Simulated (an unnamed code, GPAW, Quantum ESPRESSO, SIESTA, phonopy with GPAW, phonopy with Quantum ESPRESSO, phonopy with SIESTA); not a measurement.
# Y3Nb (Pm-3m): frozen phonons in the unit cell

Is this structure of Y3Nb (Pm-3m) stable at the zone centre, and do the programs agree?

Program: the unnamed code. Level of theory: DFT PBEsol, scalar-relativistic, plane waves, PAW (first level). Results are calculated unless marked as measured.

The structure was built from a prototype and need not be the compound's stable phase.

## (1) The structure

It takes space group Pm-3m (No. 221, cubic). The conventional cell has a = 4.825 Å, b = 4.825 Å, c = 4.825 Å, α = 90.00°, β = 90.00°, γ = 90.00°. Nb has 12 Y at 3.41 Å nearest. Nearest to Y lie 4 Nb at 3.41 Å and 8 Y at 3.41 Å. Farther neighbours are not listed.

## (2) A probe with smearing

A cheap run with smearing and empty bands tells whether the crystal has a gap, which sets the smearing width and the k meshes later on.

input.yaml

```yaml
crystal:
  lattice:
    - [4.82487091, 0.0, 0.0]
    - [0.0, 4.82487091, 0.0]
    - [0.0, 0.0, 4.82487091]
  atoms:
    - { symbol: Nb, position: [0.0, 0.0, 0.0] }
    - { symbol: "Y", position: [0.0, 0.5, 0.5] }
    - { symbol: "Y", position: [0.5, 0.0, 0.5] }
    - { symbol: "Y", position: [0.5, 0.5, 0.0] }
kpoints:
  mp_grid: { grid: [4, 4, 4] }
hamiltonian:
  xc: pbesol
scf:
  occupations: { method: gaussian, width: 0.1 }
output:
  forces: true
  stress: true
  eigenvalues: true
```

Launch:

```console
$ dft run input.yaml --threads 2 --pin off --max-ram 5120MiB --backend cpu --events-out ev --progress --plain --runs-dir out
```

Numbers of over 12 decimals in the logs are rounded to 6 here.

Output:

```text
Engine: dft, aarch64-unknown-linux-gnu
Pseudopotentials: kind: paw
Pseudopotential: Nb, paw, valence charge 13, recommended cutoff 420 eV (normal), Nb.paw
Pseudopotential: Y, paw, valence charge 11, recommended cutoff 420 eV (normal), Y.paw
Functional definition: PBEsol
  exchange = pbesol_x
  correlation = pbesol_c
Crystal: 4 atoms, lattice volume = 112.320 Å³
Basis set: ecut = 420 eV, 2205 PW (Γ), exchange–correlation on 72×72×72 points (8 copies of the dense FFT grid, shifted against one another)
Bands: 28, of which v1, the nominal top of the filled ones, is band 23 counted from 1 (22 counted from 0)
Symmetry: 48 space group operations
Space group: Pm-3m (ITA 221), of the structure as read, at distance tolerance 4.8e-5 Å
k-points: 10 of 64
Non-local potential: Nb, projectors of the file, l = 0: 3, l = 1: 2, l = 2: 2, l = 3: 1
Non-local potential: Y, projectors of the file, l = 0: 3, l = 1: 2, l = 2: 2, l = 3: 1
[...]
Σ components = -15879.386648   (vs F -15879.386648, Δ=0.00e0)
--- Forces (eV/Å), atoms counted from 1 ---
  atom   1  Nb    -0.00000000    -0.00000000    -0.00000000
  atom   2  Y      0.00000000    -0.00000000     0.00000000
  atom   3  Y      0.00000000    -0.00000000    -0.00000000
  atom   4  Y      0.00000000     0.00000000    -0.00000000
  max |Σ_I F_I| component: 5.06e-29 eV/Å
--- Stress (GPa, compression-positive) ---
       -3.933210      -0.000000       0.000000
       -0.000000      -3.933210       0.000000
        0.000000       0.000000      -3.933210
  P = ⅓ Tr σ = -3.9332 GPa (-39.332 kbar)
--- Band table (eV; the first three rows and the last of 10) ---
  k-point 0: bands = [... 19 lower, 8.8378, 9.5812, 9.5812, 9.5812, 12.3385, 12.3385, 12.3385, 13.5268, ... 1 higher]
  k-point 1: bands = [... 19 lower, 9.2510, 9.8536, 9.9374, 9.9374, 11.8049, 12.2969, 12.2969, 12.3857, ... 1 higher]
  k-point 2: bands = [... 19 lower, 9.9476, 10.3875, 10.7428, 10.7428, 11.0364, 11.1969, 11.1969, 11.7162, ... 1 higher]
  k-point 9: bands = [... 19 lower, 8.7359, 11.5100, 11.5100, 11.8835, 11.8835, 11.8835, 12.0364, 12.0483, ... 1 higher]
[key lines of the parts left out:]
SCF converged after 6 iterations
Free energy (F): -15879.386648 eV
Fermi energy:    10.970924 eV
```

It took 1.2 s on 2 threads of Arm Neoverse V1, shared host; peak memory 0.36 GiB; 2.3 s of CPU time.

Worked out from the results:

| Quantity | Value |
| --- | --- |
| pressure | -3.933 GPa |
| volume per atom | 28.08 Å³ |
| gap on the k-mesh | 0 eV |

No gap opens on this mesh, so smearing is kept; the start stands at -3.9 GPa.

## (3) Relaxation

Harmonic phonons need atoms free of forces, and the cell at zero pressure is wanted, so the reference level first brings cell and atoms to rest.

input.yaml, as its differences from that of step 2:

```diff
@@ -11,3 +11,3 @@
 kpoints:
-  mp_grid: { grid: [4, 4, 4] }
+  mp_grid: { grid: [8, 8, 8] }
 hamiltonian:
@@ -20 +20,6 @@
   eigenvalues: true
+relax:
+  adjacent_minimum: "off"
+  f_tol: 0.005
+  max_steps: 80
+  cell: { stress_tol: 0.05 }
```

Output:

```text
[...]
Crystal: 4 atoms, lattice volume = 112.320 Å³
Basis set: ecut = 420 eV, 2205 PW (Γ), exchange–correlation on 72×72×72 points (8 copies of the dense FFT grid, shifted against one another)
Bands: 28, of which v1, the nominal top of the filled ones, is band 23 counted from 1 (22 counted from 0)
Symmetry: 48 space group operations
[...]
k-points: 35 of 512
[...]
SCF iter   1: F=—  HF=-15879.379629 eV  |F-HF|=—  |Δ(HF+E_count)|=         —  Δρ=4.79e-3  dr2=7.51e-2  ethr=1.77e-3  ⟨swp⟩=4.3  Hψ=3829  notcnv=0
[...]
SCF iter   6: F=-15879.372616 eV  HF=-15879.372616 eV  |F-HF|=6.04e-10  |Δ(HF+E_count)|=   5.76e-9  Δρ=3.80e-6  dr2=1.02e-8  ethr=2.17e-10  ⟨swp⟩=6.0  Hψ=3596  notcnv=0
SCF 1 converged in 6 iterations: F = -15879.372616 eV  dr2 = 1.02e-8
[...]
relax step   1: F+E_penalty+E_count = -15879.37261555 eV  Δ(F+E_penalty+E_count) = +0.000e0 eV  max|allowed force component| = 3.589e-29 eV/Å  Δτ_max = 0.0000 Å  P = -3.883 GPa  Ω = 112.320 Å³  (6 SCF iters, dr2 threshold 1.00e-7 eV, accepted)
[...]
relax step   2: F+E_penalty+E_count = -15879.45820382 eV  Δ(F+E_penalty+E_count) = -8.559e-2 eV  max|allowed force component| = 5.949e-30 eV/Å  Δτ_max = 0.0000 Å  P = +1.807 GPa  Ω = 101.375 Å³  energy of the carried Pulay correction = +3.518e-4 eV  (6 SCF iters, dr2 threshold 4.00e-7 eV, accepted)
[...]
relax step   4: F+E_penalty+E_count = -15879.47456822 eV  Δ(F+E_penalty+E_count) = -1.260e-4 eV  max|allowed force component| = 4.520e-30 eV/Å  Δτ_max = 0.0000 Å  P = -0.005 GPa  Ω = 104.363 Å³  energy of the carried Pulay correction = +2.522e-4 eV  (6 SCF iters, dr2 threshold 5.35e-8 eV, accepted)
[...]
relax step   5: F+E_penalty+E_count = -15879.47428500 eV  Δ(F+E_penalty+E_count) = +2.832e-4 eV  max|allowed force component| = 2.564e-30 eV/Å  Δτ_max = 0.0000 Å  P = -0.004 GPa  Ω = 104.363 Å³  stress off target by 3.68e-3 GPa  SCF on the basis re-selected at this cell (its energy is not comparable with the rows above)  (8 SCF iters)
basis re-selected at this cell: Δ(F+E_penalty+E_count) = +2.832e-4 eV, ΔP = +0.001 GPa vs the last step (what re-selecting the basis moved, of the pressure what is left beyond the Pulay correction that the steps carried, after the strain that the cell walked since its last selection, with what the two solves' SCF thresholds leave and, on support functions, any second-order correction that the steps lacked; it is no measure of the basis error at this ecutwfc). The dense FFT grid was sized anew with the basis: this SCF ran on 32×32×32 points, the steps before it on 36×36×36, so part of this shift can come from that change (see relax.cell in the input reference). [rest of the remark cut]
SCF converged after 8 iterations
Free energy (F): -15879.474285 eV
[...]
Internal energy: -15879.447813 eV  (E = F + TS)
E sigma→0 (E₀):  -15879.461049 eV
Entropy (-TS):   -0.026472 eV (-6.618 meV/atom)
Fermi energy:    11.960316 eV
[...]
--- Stress (GPa, compression-positive) ---
       -0.003678      -0.000000      -0.000000
       -0.000000      -0.003678       0.000000
       -0.000000       0.000000      -0.003678
  P = ⅓ Tr σ = -0.0037 GPa (-0.037 kbar)
--- Band table (eV; the first three rows and the last of 35) ---
  k-point 0: bands = [... 19 lower, 9.6094, 10.3822, 10.3822, 10.3822, 13.3816, 13.3816, 13.3816, 14.8949, ... 1 higher]
  k-point 1: bands = [... 19 lower, 9.7323, 10.4571, 10.4873, 10.4873, 13.2141, 13.4461, 13.4461, 14.4372, ... 1 higher]
  k-point 2: bands = [... 19 lower, 10.0624, 10.6754, 10.7951, 10.7951, 12.7867, 13.4330, 13.4330, 13.5993, ... 1 higher]
  k-point 34: bands = [... 19 lower, 9.6057, 12.4966, 12.4966, 13.0694, 13.0694, 13.0694, 13.1169, 13.1169, ... 1 higher]
--- Relaxed structure (4 steps of the walk, 4 accepted, 1 SCFs on fresh bases) ---
  F+E_penalty+E_count = -15879.47428500 eV   max|allowed force component| = 2.564e-30 eV/Å   (the final SCF, on the basis selected at the relaxed cell)
  cell:  # Å, volume = 104.3626 Å³
    - [4.708128, 0, 0]
    - [0, 4.708128, 0.0]
    - [0, 0.0, 4.708128]
  atoms:
    - { symbol: Nb, position: [0, 0, 0] }
    - { symbol: Y, position: [0, 0.5, 0.5] }
    - { symbol: Y, position: [0.5, 0, 0.5] }
    - { symbol: Y, position: [0.5, 0.5, 0] }
```

Wall time 18 s (2 threads); peak memory 0.43 GiB; 35 s of CPU time.

Step by step:

```csv
step,energy less that of the first step (eV),largest force component (eV/Å),pressure (GPa),volume (Å³)
1,0.0000,0.0000,-3.88,112.32
2,-0.0856,0.0000,1.81,101.37
3,-0.1018,0.0000,-0.15,104.61
4,-0.1020,0.0000,0.00,104.36
5*,-0.1017,0.0000,0.00,104.36
```

Relaxation steps marked * repeat the geometry before them on a plane-wave basis chosen anew for their cell, so energy and pressure can jump there.

The run keeps the 48 symmetry operations that it works with, so distortions that break them were not tested.

```csv
"conventional cell, symmetrised",before,after,change
a (Å),4.825,4.708,-2.4 %
b (Å),4.825,4.708,-2.4 %
c (Å),4.825,4.708,-2.4 %
volume (Å³/atom),28.08,26.09,-7.1 %
```

Final coordinates:

```xyz
4
Lattice="4.7081 0.0000 0.0000 0.0000 4.7081 0.0000 0.0000 0.0000 4.7081" Properties=species:S:1:pos:R:3 pbc="T T T"
Nb    0.0000    0.0000    0.0000
Y     0.0000    2.3541    2.3541
Y     2.3541    0.0000    2.3541
Y     2.3541    2.3541    0.0000
```

Numbers from this step:

| Item | Value |
| --- | --- |
| pressure | -0.003678 GPa |
| volume per atom | 26.09 Å³ |

## (4) Tight relaxation

Linear response wants forces and stress near zero, so the relaxation is tightened. Mesh or smearing change with it, which can move the cell a little.

input.yaml, the sections that differ from step 3:

```yaml
crystal:
  lattice:
    - [4.7081280939, 0.0, 0.0]
    - [0.0, 4.7081280939, 0.0]
    - [0.0, 0.0, 4.7081280939]
  atoms:
    - { symbol: Nb, position: [0.0, 0.0, 0.0] }
    - { symbol: "Y", position: [0.0, 0.5, 0.5] }
    - { symbol: "Y", position: [0.5, 0.0, 0.5] }
    - { symbol: "Y", position: [0.5, 0.5, 0.0] }
scf:
  occupations: { method: methfessel_paxton, width: 0.15 }
relax:
  adjacent_minimum: "off"
  f_tol: 0.001
  max_steps: 60
  cell: { stress_tol: 0.01 }
# kpoints, hamiltonian, output: as in step 3
```

Output:

```text
[...]
Crystal: 4 atoms, lattice volume = 104.363 Å³
Basis set: ecut = 420 eV, 2007 PW (Γ), exchange–correlation on 64×64×64 points (8 copies of the dense FFT grid, shifted against one another)
Bands: 28, of which v1, the nominal top of the filled ones, is band 23 counted from 1 (22 counted from 0)
Symmetry: 48 space group operations
[...]
k-points: 35 of 512
[...]
SCF iter   1: F=—  HF=-15879.466169 eV  |F-HF|=—  |Δ(HF+E_count)|=         —  Δρ=3.99e-3  dr2=3.02e-2  ethr=1.77e-3  ⟨swp⟩=4.1  Hψ=3812  notcnv=0
[...]
SCF iter   6: F=-15879.461416 eV  HF=-15879.461416 eV  |F-HF|=3.75e-10  |Δ(HF+E_count)|=   3.39e-8  S|Δr|=    0.00e0  Δρ=1.62e-6  dr2=2.58e-9  ethr=2.17e-10  ⟨swp⟩=5.3  Hψ=3394  notcnv=0
SCF 1 converged in 6 iterations: F = -15879.461416 eV  dr2 = 2.58e-9
[...]
relax step   1: F+E_penalty+E_count = -15879.46141556 eV  Δ(F+E_penalty+E_count) = +0.000e0 eV  max|allowed force component| = 1.070e-28 eV/Å  Δτ_max = 0.0000 Å  P = -0.027 GPa  Ω = 104.363 Å³  (6 SCF iters, dr2 threshold 1.00e-7 eV, accepted)
[...]
relax step   2: F+E_penalty+E_count = -15879.46142089 eV  Δ(F+E_penalty+E_count) = -5.332e-6 eV  max|allowed force component| = 2.735e-29 eV/Å  Δτ_max = 0.0000 Å  P = +0.014 GPa  Ω = 104.292 Å³  energy of the carried Pulay correction = +2.437e-6 eV  (5 SCF iters, dr2 threshold 1.78e-9 eV, accepted)
[...]
relax step   4: F+E_penalty+E_count = -15879.46141872 eV  Δ(F+E_penalty+E_count) = +2.357e-6 eV  max|allowed force component| = 5.621e-30 eV/Å  Δτ_max = 0.0000 Å  P = +0.000 GPa  Ω = 104.316 Å³  stress off target by 1.05e-5 GPa  SCF on the basis re-selected at this cell (its energy is not comparable with the rows above)  (4 SCF iters)
[...]
SCF converged after 4 iterations
Stability not checked: this state was not tested for a lower state beside it, because cold or Methfessel-Paxton smearing, or corrected tetrahedra, fill the levels in a way that the test cannot read (fill_not_monotonic; see scf.lower_state_search)
Free energy (F): -15879.461419 eV
[...]
Internal energy: -15879.461105 eV  (E = F + TS)
E sigma→0 (E₀):  -15879.461340 eV
Entropy (-TS):   -0.000314 eV (-0.078 meV/atom)
Fermi energy:    11.967940 eV
Step filling:    the computed levels leave a gap of 0.0051 eV = 0.0 smearing widths at the electron count; against every level under it full and every level over it empty, smearing changes F+E_penalty+E_count by -2.024 meV and its σ→0 estimate by -1.945 meV
[...]
--- Stress (GPa, compression-positive) ---
        0.000010      -0.000000      -0.000000
       -0.000000       0.000010      -0.000000
       -0.000000      -0.000000       0.000010
  P = ⅓ Tr σ = 0.0000 GPa (0.000 kbar)
--- Band table (eV; the first three rows and the last of 35) ---
  k-point 0: bands = [... 19 lower, 9.6149, 10.3874, 10.3874, 10.3874, 13.3882, 13.3882, 13.3882, 14.9036, ... 1 higher]
  k-point 1: bands = [... 19 lower, 9.7378, 10.4624, 10.4926, 10.4926, 13.2205, 13.4529, 13.4529, 14.4459, ... 1 higher]
  k-point 2: bands = [... 19 lower, 10.0682, 10.6808, 10.8008, 10.8008, 12.7927, 13.4406, 13.4406, 13.6077, ... 1 higher]
  k-point 34: bands = [... 19 lower, 9.6113, 12.5045, 12.5045, 13.0761, 13.0761, 13.0761, 13.1251, 13.1251, ... 1 higher]
--- Relaxed structure (3 steps of the walk, 3 accepted, 1 SCFs on fresh bases) ---
[...]
cell:  # Å, volume = 104.3158 Å³
    - [4.707424, 0, 0]
    - [0, 4.707424, 0]
    - [0.0, 0, 4.707424]
  atoms:
    - { symbol: Nb, position: [0, 0, 0] }
    - { symbol: Y, position: [0, 0.5, 0.5] }
    - { symbol: Y, position: [0.5, 0, 0.5] }
    - { symbol: Y, position: [0.5, 0.5, 0] }
```

Elapsed: 11 s, on 2 threads; peak memory 0.42 GiB; 22 s of CPU time.

Little changed from the start: no atom moved by 0.005 Å and no cell edge by 0.1 %.

Numbers from this step:

- pressure: 1.05e-5 GPa
- volume per atom: 26.08 Å³

The pressure is down to 1.0e-5 GPa, small enough for phonons.

## (5) Reference phonons by linear response

Linear response needs no supercell and no finite shift, so it serves as the reference.

input.yaml

```yaml
crystal:
  lattice:
    - [4.7074243767, 0.0, 0.0]
    - [0.0, 4.7074243767, 0.0]
    - [0.0, 0.0, 4.7074243767]
  atoms:
    - { symbol: Nb, position: [0.0, 0.0, 0.0] }
    - { symbol: "Y", position: [0.0, 0.5, 0.5] }
    - { symbol: "Y", position: [0.5, 0.0, 0.5] }
    - { symbol: "Y", position: [0.5, 0.5, 0.0] }
kpoints:
  mp_grid: { grid: [8, 8, 8] }
hamiltonian:
  xc: pbesol
scf:
  occupations: { method: fermi_dirac, width: 0.1 }
output:
  eigenvalues: true
phonons:
  method: dfpt
```

Output:

```text
zone centre: on kpoints.mp_grid the ground state, and the responses unless they are solved on pairs of k-points, stand on 125 of the mesh's 512 k-points, reduced under 8 symmetry operations, with k and −k counted as one. Each operation leaves every solved displacement unchanged or reverses it
[...]
Crystal: 4 atoms, lattice volume = 104.316 Å³
Basis set: ecut = 420 eV, 2007 PW (Γ), exchange–correlation on 64×64×64 points (8 copies of the dense FFT grid, shifted against one another)
Bands: 28, of which v1, the nominal top of the filled ones, is band 23 counted from 1 (22 counted from 0)
Symmetry: 48 space group operations
k-points: 125 of 512 (irreducible under 8 space group operations)
[...]
SCF iter   1: F=—  HF=-15879.549534 eV  |F-HF|=—  |Δ(HF+E_count)|=         —  Δρ=3.37e-3  dr2=1.55e-2  ethr=1.77e-3  ⟨swp⟩=4.5  Hψ=30631  notcnv=0
automatic band count: the SCF goes on with 33 bands, as 28 were too few: the levels above may hold too much charge
[...]
SCF iter   2: F=—  HF=-15879.547158 eV  |F-HF|=—  |Δ(HF+E_count)|=   2.38e-3  Δρ=1.97e-3  dr2=5.08e-3  ethr=3.37e-5  ⟨swp⟩=1.1  Hψ=5180  notcnv=0
[...]
SCF iter   8: F=-15879.546149 eV  HF=-15879.546149 eV  |F-HF|=0.00e0  |Δ(HF+E_count)|=  2.00e-11  Δρ=7.81e-8  dr2=4.75e-12  ethr=1.00e-12  ⟨swp⟩=5.1  Hψ=14879  notcnv=0
SCF 1 converged in 8 iterations: F = -15879.546149 eV  dr2 = 4.75e-12
[...]
DFPT response loops at Γ: preconditioner auto → Kerker (q_TF=auto, 2.380 Å⁻¹) (partly filled bands, converged f_vac=0.000); β = 1.00, the filter's whole step (`scf.mixing.beta` (0.50) is not read by the response loops under this deck's `scf.mixing.preconditioner`; to damp them name `kerker` or `kerker_dos`, under which they read `scf.mixing.beta`, and type it under 1.00, their step now; both keys bind the ground state too); Broyden in place of MSR1
SCF converged after 8 iterations
Free energy (F): -15879.546149 eV
[...]
Internal energy: -15879.377061 eV  (E = F + TS)
E sigma→0 (E₀):  -15879.461605 eV
Entropy (-TS):   -0.169088 eV (-42.272 meV/atom)
Fermi energy:    11.964999 eV
[...]
--- Band table (eV; the first three rows and the last of 125) ---
  k-point 0: bands = [... 19 lower, 9.6105, 10.3858, 10.3858, 10.3858, 13.3878, 13.3878, 13.3878, 14.9036, ... 6 higher]
  k-point 1: bands = [... 19 lower, 9.7333, 10.4607, 10.4910, 10.4910, 13.2205, 13.4520, 13.4520, 14.4437, ... 6 higher]
  k-point 2: bands = [... 19 lower, 10.0632, 10.6786, 10.7989, 10.7989, 12.7936, 13.4378, 13.4378, 13.6030, ... 6 higher]
  k-point 124: bands = [... 19 lower, 9.6111, 12.4936, 12.4936, 13.0750, 13.0750, 13.0750, 13.1225, 13.1225, ... 6 higher]
--- Phonons (Γ-DFPT): 3 representative perturbations + reference, on 125 of 512 k-points (Σ response iterations 9) ---
  k mesh reduced under 8 symmetry operations, with k and −k counted as one. Each operation leaves every solved displacement unchanged or reverses it
  ASR residual: 5.942e-4 → 0.000e0 eV/Å²; symmetrization residual: 5.103e-5 eV/Å²
  ASR residual per site (eV/Å²): 5.94e-4 2.99e-4 2.99e-4 2.99e-4
  Γ frequencies (cm⁻¹): 0.00 0.00 0.00 94.20 94.20 94.20 121.29 121.29 121.29 168.02 168.02 168.02
  non-analytic LO–TO correction: not included (Born effective charges unavailable; polar crystals: no LO–TO splitting at Γ)
```

The job ended after 77 s (2 threads; peak memory 1.4 GiB).

Worked out from the results:

| Item | Value |
| --- | --- |
| sum-rule residual before enforcement | 5.94e-4 eV/Å² |
| highest optical zone-centre mode (no LO-TO term) | 168.0 cm⁻¹ |
| lowest optical zone-centre mode | 94.2 cm⁻¹ |

No LO-TO term; unit eigenvectors of the mass-weighted matrix. Modes at Γ, with each element's share of the kinetic energy:

```csv
mode,frequency (cm⁻¹),symmetry,Nb %,Y %
1,0.0,T1u,26,74
2,0.0,T1u,26,74
3,0.0,T1u,26,74
4,94.2,T1u,70,30
5,94.2,T1u,70,30
6,94.2,T1u,70,30
7,121.3,T2u,0,100
8,121.3,T2u,0,100
9,121.3,T2u,0,100
10,168.0,T1u,4,96
11,168.0,T1u,4,96
12,168.0,T1u,4,96
```

Displacements in mode 4 (94.2 cm⁻¹), the largest set to 1:
```
Nb1  0.00 -0.36  1.00
Y2   0.00  0.17 -0.47
Y3   0.00  0.04 -0.47
Y4   0.00  0.17 -0.10
```

Displacements in mode 12 (168.0 cm⁻¹), the largest set to 1:
```
Nb1  0.00 -0.08 -0.24
Y2   0.00 -0.12 -0.38
Y3   0.00  0.33 -0.38
Y4   0.00 -0.12  1.00
```

The lowest optical mode at Γ lies at 94 cm⁻¹.

(Part 1 of 3 ends here.)

[Host names and launcher messages were left out of these logs when they were recorded.]

[Logs are printed without paths, hosts, clocks, repeated set-up lines and the standing remarks that a program may print on its own settings, such as how far it seeks lower states.]

[Hosts, paths, dates, database ids (printed as entryN), source tags and the programs' standing remarks are cut or masked in the printed files.]

[This study's Quantum ESPRESSO runs used version 7.5.]
